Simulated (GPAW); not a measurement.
# 1T-BiSBr monolayer: work function by functional and basis, part 2 of 2

Aim: the work function of both faces of 1T-BiSBr monolayer, and its spread over functionals and bases. Where a layer proves gapped, the work function hangs on where the smearing puts the Fermi level, and the band edges take its place.

GPAW 26.7.0; GPAW, PAW setups; layer in a repeated cell with vacuum, relaxation of atoms and in-plane cell (the session's first sound run).

So far, upper work function (eV): step 3 (the slab's potential, PBE, GPAW) 5.68; step 4 (RPBE) 5.57; step 5 (GPAW, PAW setups) 6.05; step 6 (revPBE) 5.57.

## (7) OptPBE vdW: xc = "optPBE-vdW"

The same geometry under optPBE-vdW, to see how far the functional moves the levels against the vacuum (the van der Waals functionals take revPBE setups).

run.py reads:

```python
import json
import numpy as np
from ase import Atoms
from gpaw import GPAW, PW

slab = Atoms(
    ['Br', 'Bi', 'S'],
    positions=[
        [2.05180, 1.18461, 7.00000],
        [-0.00000, 0.00000, 8.95797],
        [0.00000, 2.36920, 10.35569]],
    cell=[[4.10358, 0.0, 0.0], [-2.05179, 3.55381, 0.0], [0.0, 0.0, 17.3557]],
    pbc=[True, True, False])

slab.calc = GPAW(mode=PW(400), xc='optPBE-vdW', kpts={'size': (9, 9, 1), 'gamma': True},
                 occupations={'name': 'fermi-dirac', 'width': 0.05}, nbands='160%',
                 convergence={'density': 1e-05}, maxiter=200,
                 poissonsolver={'dipolelayer': 'xy'},
                 symmetry={'tolerance': 1e-3}, txt='slab.txt')
result = {}
energy = slab.get_potential_energy()
fermi = slab.calc.get_fermi_level()
v = slab.calc.get_electrostatic_potential().mean((0, 1)) - fermi
n = slab.calc.get_pseudo_density().mean((0, 1))
L = slab.cell[2, 2]
z = np.arange(len(v)) * L / len(v)
low, high = slab.positions[:, 2].min(), slab.positions[:, 2].max()
below, above = np.interp([low - 4.8, high + 4.8], z, v)
slopes = [np.interp(x, z, np.gradient(v, z)) for x in (low - 4.8, high + 4.8)]
eps = np.array([[slab.calc.get_eigenvalues(k, s) for k in range(len(slab.calc.get_ibz_k_points()))]
                for s in range(slab.calc.get_number_of_spins())]) - fermi
top, bottom = eps[eps < 0].max(), eps[eps > 0].min()
dipole = slab.get_dipole_moment()[2]
print(f'energy {energy:.4f} eV, Fermi level {fermi:.4f} eV, dipole {dipole:.5f} e A')
print(f'potential 4.8 A off the faces, from the Fermi level: lower {below:.4f} eV, upper {above:.4f} eV')
print(f'slope of the potential there: lower {slopes[0]:.5f}, upper {slopes[1]:.5f} eV/A')
print(f'nearest levels on the mesh: {top:.4f} and {bottom:.4f} eV')
print('magnetic moment', round(slab.get_magnetic_moment(), 3))
result.update(energy=energy, fermi=fermi, dipole=dipole, below=below, above=above, slopes=slopes, edges=[top, bottom],
              z=z.tolist(), v=v.tolist(), n=n.tolist(), positions=slab.positions.tolist(),
              forces=slab.get_forces(apply_constraint=False).tolist(), moments=slab.get_magnetic_moments().tolist())
json.dump(result, open('result.json', 'w'))
```

Launch:

```bash
$ OMP_NUM_THREADS=1 OPENBLAS_NUM_THREADS=1 python run.py
```

Run time: 18 s. Hardware: 1 thread of AMD EPYC 9R14 (Zen 4), shared host; peak memory 0.38 GiB.

Numbers from this step:

| Property | Result |
| --- | --- |
| dipole along the normal | 0.001428 e·Å |
| levels nearest the Fermi level on the mesh | -0.9509, 0.8477 eV from the Fermi level |
| upper work function | 5.874 eV |
| lower work function | 5.893 eV |
| upper ionisation energy | 6.825 eV |

The highest filled level lies 0.951 eV under the Fermi level, so the ionisation energy from the upper face is 5.874 + 0.951 = 6.825 eV, against 6.614 eV in the base run.

## (8) Self-consistent run: xc = "LDA"

The same geometry under LDA, to see how far the functional moves the levels against the vacuum.

run.py, as its differences from that of step 7:

```diff
@@ -14,3 +14,3 @@
 
-slab.calc = GPAW(mode=PW(400), xc='optPBE-vdW', kpts={'size': (9, 9, 1), 'gamma': True},
+slab.calc = GPAW(mode=PW(400), xc='LDA', kpts={'size': (9, 9, 1), 'gamma': True},
                  occupations={'name': 'fermi-dirac', 'width': 0.05}, nbands='160%',
```

It took 11 s on 1 thread; peak memory 0.2 GiB.

Numbers from this step:

```yaml
dipole_along_the_normal: 0.004517 e·Å
levels_nearest_the_fermi_level_on_the_mesh: -0.8536, 0.7478 eV from the Fermi level
upper_work_function: 5.954 eV
lower_work_function: 6.011 eV
upper_ionisation_energy: 6.808 eV
```

The highest filled level lies 0.854 eV under the Fermi level, so the ionisation energy from the upper face is 5.954 + 0.854 = 6.808 eV, against 6.614 eV in the base run.

## (9) Real-space grid: mode = "fd"

A real-space grid is a second complete basis, so it checks the plane-wave result.

run.py, as its differences from that of step 8:

```diff
@@ -3,3 +3,3 @@
 from ase import Atoms
-from gpaw import GPAW, PW
+from gpaw import GPAW
 
@@ -14,3 +14,3 @@
 
-slab.calc = GPAW(mode=PW(400), xc='LDA', kpts={'size': (9, 9, 1), 'gamma': True},
+slab.calc = GPAW(mode='fd', h=0.18, xc='PBE', kpts={'size': (9, 9, 1), 'gamma': True},
                  occupations={'name': 'fermi-dirac', 'width': 0.05}, nbands='160%',
```

Elapsed: 53 s, on 1 thread; peak memory 0.47 GiB.

This step gave:

- dipole along the normal: 0.001772 e·Å
- levels nearest the Fermi level on the mesh: -0.9315, 0.8247 eV from the Fermi level
- upper work function: 5.680 eV
- lower work function: 5.703 eV
- upper ionisation energy: 6.612 eV

The highest filled level lies 0.931 eV under the Fermi level, so the ionisation energy from the upper face is 5.680 + 0.931 = 6.612 eV, against 6.614 eV in the base run.

## (10) Atomic orbitals: mode = "lcao"

Atom-centred orbitals end a few angstrom from the surface, which tests how much the density's tail matters.

run.py, as its differences from that of step 9:

```diff
@@ -14,4 +14,4 @@
 
-slab.calc = GPAW(mode='fd', h=0.18, xc='PBE', kpts={'size': (9, 9, 1), 'gamma': True},
-                 occupations={'name': 'fermi-dirac', 'width': 0.05}, nbands='160%',
+slab.calc = GPAW(mode='lcao', basis='dzp', h=0.18, xc='PBE', kpts={'size': (9, 9, 1), 'gamma': True},
+                 occupations={'name': 'fermi-dirac', 'width': 0.05}, nbands='120%',
                  convergence={'density': 1e-05}, maxiter=200,
```

Run time: 16 s. Hardware: 1 thread; peak memory 0.27 GiB.

This step gave:

* dipole along the normal: -0.005863 e·Å
* levels nearest the Fermi level on the mesh: -0.9508, 0.8473 eV from the Fermi level
* upper work function: 5.530 eV
* lower work function: 5.458 eV
* upper ionisation energy: 6.481 eV

Table of electrostatic potential energy of an electron (without an applied field's), less the Fermi level, planar mean by z:

```
z (Å)  electrostatic potential energy of an electron (without an applied field's), less the Fermi level, planar mean (eV)
  0.0                                                                                                                5.49
  0.5                                                                                                                5.46
  1.0                                                                                                                5.46
  1.5                                                                                                                5.46
  2.0                                                                                                                5.46
  2.5                                                                                                                5.46
  3.0                                                                                                                5.46
  3.5                                                                                                                5.46
  4.0                                                                                                                5.46
  4.5                                                                                                                5.46
  5.0                                                                                                                5.44
  5.5                                                                                                                5.25
  6.0                                                                                                                4.03
  6.5                                                                                                               -1.43
  7.0                                                                                                               -9.19
  7.5                                                                                                               -3.07
  8.0                                                                                                               -1.06
  8.5                                                                                                               -8.40
  9.0                                                                                                               -15.4
  9.5                                                                                                               -7.93
 10.0                                                                                                               -7.05
 10.5                                                                                                               -8.71
 11.0                                                                                                                1.32
 11.5                                                                                                                4.70
 12.0                                                                                                                5.41
 12.5                                                                                                                5.52
 13.0                                                                                                                5.53
 13.5                                                                                                                5.53
 14.0                                                                                                                5.53
 14.5                                                                                                                5.53
 15.0                                                                                                                5.53
 15.5                                                                                                                5.53
 16.0                                                                                                                5.53
 16.5                                                                                                                5.53
 17.0                                                                                                                5.53
```

The highest filled level lies 0.951 eV under the Fermi level, so the ionisation energy from the upper face is 5.530 + 0.951 = 6.481 eV, against 6.614 eV in the base run.

## (11) Cost and result by level

Times are for 1 thread of AMD EPYC 9R14 (Zen 4), shared host. Results by setting:

```
no.         run  upper ionisation energy (eV)  time  memory (GiB)
  1          pw                         6.614  11 s          0.21
  2        RPBE                         6.545  12 s          0.21
  3     vdW DF2                         6.983  19 s          0.38
  4      revPBE                         6.537  11 s          0.21
  5  optPBE vdW                         6.825  18 s          0.38
  6         LDA                         6.808  11 s           0.2
  7          fd                         6.612  53 s          0.47
  8        lcao                         6.481  16 s          0.27
```

## (12) Side by side

Results and costs are gathered.

This step: comparison of work functions, dipole and cost (GPAW 26.7.0).

Ladder, by row:

```
      step  code  work function, upper (eV)  work function, lower (eV)  dipole (e Å)  wall time (s)  peak memory (GiB)  threads
        pw  GPAW                      5.683                      5.704      0.001596          11.15               0.21        1
      RPBE  GPAW                      5.566                      5.583      0.001258          11.59               0.21        1
   vdW-DF2  GPAW                      6.048                      6.055       4.30e-4          18.99               0.38        1
    revPBE  GPAW                      5.569                      5.586      0.001283          11.43               0.21        1
optPBE-vdW  GPAW                      5.874                      5.893      0.001428          18.19               0.38        1
       LDA  GPAW                      5.954                      6.011      0.004517          10.62                0.2        1
        fd  GPAW                       5.68                      5.703      0.001772          53.35               0.47        1
      lcao  GPAW                       5.53                      5.458     -0.005863          16.38               0.27        1
```

## (13) A changed run

One more run, with changed settings.

This step: GPAW, PAW setups; slab in vacuum (GPAW 26.7.0).

run.py, as its differences from that of step 10:

```diff
@@ -3,3 +3,3 @@
 from ase import Atoms
-from gpaw import GPAW
+from gpaw import GPAW, PW
 
@@ -14,5 +14,5 @@
 
-slab.calc = GPAW(mode='lcao', basis='dzp', h=0.18, xc='PBE', kpts={'size': (9, 9, 1), 'gamma': True},
-                 occupations={'name': 'fermi-dirac', 'width': 0.05}, nbands='120%',
-                 convergence={'density': 1e-05}, maxiter=200,
+slab.calc = GPAW(mode=PW(400), xc='PBE', kpts={'size': (9, 9, 1), 'gamma': True},
+                 occupations={'name': 'fermi-dirac', 'width': 0.05}, nbands='160%',
+                 convergence={'density': 1e-05}, maxiter=3,
                  poissonsolver={'dipolelayer': 'xy'},
```

It took 4.3 s on 1 thread; peak memory 0.21 GiB.

The run stopped without converging, so none of its numbers is a property of the system.

The fault put into the input: too few SCF iterations (maxiter = 3).

## (14) Outcome

| Property | Result |
| --- | --- |
| work function, upper and lower face (Fermi level placed in the gap by the smearing) | 5.683 and 5.704 eV |
| ionisation energy from the upper face (highest filled level on the mesh) | 6.61 eV |
| electron affinity from the upper face (lowest empty Kohn-Sham level on the mesh) | 4.86 eV |
| dipole along the normal | 0.00160 e Å |

What this shows: With plane waves and PBE the ionisation energy from the upper face is 6.61 eV and the Kohn-Sham electron affinity 4.86 eV. The levels nearest the Fermi level on the mesh lie 1.76 eV apart, so the slab is gapped there: the smearing puts the Fermi level inside the gap, and from either face the ionisation energy is the work function plus 0.93 eV. Both are Kohn-Sham levels on the mesh, and semilocal gaps are too small, so the affinity tends to come out too large and the ionisation energy too small. Work functions of a gapped slab move with the place of the Fermi level in the gap; over the runs without a planted fault the highest filled level on the mesh lies 6.48 (lcao) to 6.98 eV (vdW-DF2) under the upper vacuum level. With elements this heavy, spin-orbit coupling can move band edges by tenths of an eV. The small printed dipole stands for a step of -20 meV from the lower to the upper face, and the probes find -21 meV; values this small are near the numerical noise of both. The layer's cell and atoms come from the relaxation; spin-orbit coupling and temperature are left out.

[Logs are printed without paths, hosts, clocks, repeated set-up lines and the standing remarks that a program may print on its own settings, such as how far it seeks lower states.]

[Hosts, paths, dates, database ids (printed as entryN), source tags and the programs' standing remarks are cut or masked in the printed files.]
